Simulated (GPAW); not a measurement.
Computed results, one entry a study.

**O K-edge XANES of wurtzite (ZnO)₁₋ₓ(CdO)ₓ at x = 0**

It takes space group P6_3mc (No. 186, hexagonal). The conventional cell has a = 3.250 Å, b = 3.250 Å, c = 5.207 Å, α = 90.00°, β = 90.00°, γ = 120.00°. Zn has 4 O at 1.97 to 1.98 Å nearest. Nearest to O lie 4 Zn at 1.97 to 1.99 Å. Farther neighbours and most contacts between anions are not listed.

```
method                                          : X-ray absorption from dipole matrix elements to empty bands, plane-wave PAW PBE (and 2 further levels or steps)
program                                         : GPAW 26.7.0
settings of one run                             : absorber element O, edge K, core hole XCH, cutoff 500 eV, 3×3×3 k-mesh, smearing width 0.04 eV, charge keyword -1 e, hole distance 5.207 Å, k mesh spectrum 4×4×4, empty bands 99, core width tabulated 0.1559 eV
cost                                            : 6 runs, 7 min in all on 4 MPI ranks of Intel Xeon Platinum 8488C (Sapphire Rapids), shared host (the runs of this entry)
notes                                           : The holes are only 5.2 Å apart, so the shape is probably not converged with cell size; no larger cell was run here. The mesh is coarse (0.30 Å⁻¹ between points), so small maxima may be mesh ripples.
absorber and edge                               : O K, atom 2 of the ground-state input (counted from 1)
surroundings                                    : 3 Zn at 1.97 Å and 1 Zn at 1.99 Å (tetrahedral)
highest intensity below 16 eV                   : 7.1 eV above the zero, height 3.05
photon energy of the zero, with the added terms : 530.2 eV (raw 539.1 eV; uncertain by a few eV)
```

The O K edge of atom 2, with 3 Zn at 1.97 Å and 1 Zn at 1.99 Å (tetrahedral), has its highest intensity of the first 16 eV at 7.1 eV above the zero, near 537 eV in photon energy (uncertain by a few eV), 3.0 times the mean level of the first 20 eV (Gaussian full width 0.9 eV up to 4 eV, rising linearly to 3.5 eV at 25 eV). At the O K edge of atom 2 polarisation matters most near 7.2 eV, where the curves differ by 1.3 on this scale.

[Logs are printed without paths, hosts, clocks, repeated set-up lines and the standing remarks that a program may print on its own settings, such as how far it seeks lower states.]

[Hosts, paths, dates, database ids (printed as entryN), source tags and the programs' standing remarks are cut or masked in the printed files.]

[Lists of maxima count a maximum above −3 eV only where it reaches 4 % of the highest in the window and stands out from its surroundings by 2 % of it (1.5 % where it reaches 55 %); shoulders and weaker maxima are passed over, and of the rest the first, up to two pre-edge ones and the few strongest are named.]
